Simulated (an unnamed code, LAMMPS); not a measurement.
# What went wrong? liquid 53SiO2-47Li2O (mol %) at 2000 K (102 atoms)

Program: the unnamed code. The cell: 18 Si, 32 Li and 52 O.

input.yaml

```yaml
crystal:
  lattice:
    - [10.3615, 0.0, 0.0]
    - [0.0, 10.3615, 0.0]
    - [0.0, 0.0, 10.3615]
  atoms:
    - { symbol: Si, position: [0.56148, 0.05315, 0.60843] }
    - { symbol: Si, position: [0.40161, 0.82151, 0.60618] }
    - { symbol: Si, position: [0.86312, 0.21544, 0.31651] }
    - { symbol: Si, position: [0.00406, 0.72722, 0.14643] }
    - { symbol: Si, position: [0.11114, 0.55262, 0.77545] }
    - { symbol: Si, position: [0.95073, 0.4288, 0.95588] }
    - { symbol: Si, position: [0.59857, 0.30571, 0.20039] }
    - { symbol: Si, position: [0.20316, 0.01324, 0.98066] }
    - { symbol: Si, position: [0.2897, 0.58906, 0.46481] }
    - { symbol: Si, position: [0.55279, 0.84043, 0.19972] }
    - { symbol: Si, position: [0.04024, 0.99587, 0.21899] }
    - { symbol: Si, position: [0.27672, 0.61449, 0.15171] }
    - { symbol: Si, position: [0.25452, 0.33653, 0.64314] }
    - { symbol: Si, position: [0.85994, 0.02061, 0.54681] }
    - { symbol: Si, position: [0.9576, 0.10763, 0.83392] }
    - { symbol: Si, position: [0.70601, 0.47157, 0.81717] }
    - { symbol: Si, position: [0.69517, 0.56455, 0.54016] }
    - { symbol: Si, position: [0.89676, 0.82438, 0.88825] }
    [... 78 atom lines left out ...]
    - { symbol: O, position: [0.36702, 0.35153, 0.7507] }
    - { symbol: O, position: [0.17584, 0.02058, 0.31552] }
    - { symbol: O, position: [0.95192, 0.85476, 0.24301] }
    - { symbol: O, position: [0.29099, 0.43642, 0.52049] }
    - { symbol: O, position: [0.35686, 0.64729, 0.02406] }
    - { symbol: O, position: [0.33498, 0.58195, 0.3021] }
kpoints:
  mp_grid: { grid: [1, 1, 1] }
hamiltonian:
  xc: pbe
scf:
  occupations: { method: gaussian, width: 0.05 }
  max_iter: 60
output:
  forces: true
basis:
  ecutwfc: "30 meV"
```

Command:

```sh
dft run input.yaml --threads 4 --pin off --max-ram 8192MiB --backend cpu --events-out ev --progress --plain --runs-dir out
```

Log:

```text
Error: inconsistent input (basis.ecutwfc, kpoints): the smallest per-k basis holds n_pw = 1 plane waves (k-point 0, counted from 0 among those solved) but the deck needs at least 241 band(s) per channel, and no run solves more bands than the smallest per-k basis has plane waves; [...]
```

Run time: 0.04 s. Hardware: 4 threads of Arm Neoverse V2, shared host; peak memory 0.072 GiB.

**Question.** What is wrong with this input, and how is it mended?

A cutoff in the wrong unit: basis.ecutwfc = "30 meV".

The fix is to take out basis.ecutwfc.

The program refused it before any cycle.

[Logs are printed without paths, hosts, clocks, repeated set-up lines and the standing remarks that a program may print on its own settings, such as how far it seeks lower states.]

[Hosts, paths, dates, database ids (printed as entryN), source tags and the programs' standing remarks are cut or masked in the printed files.]
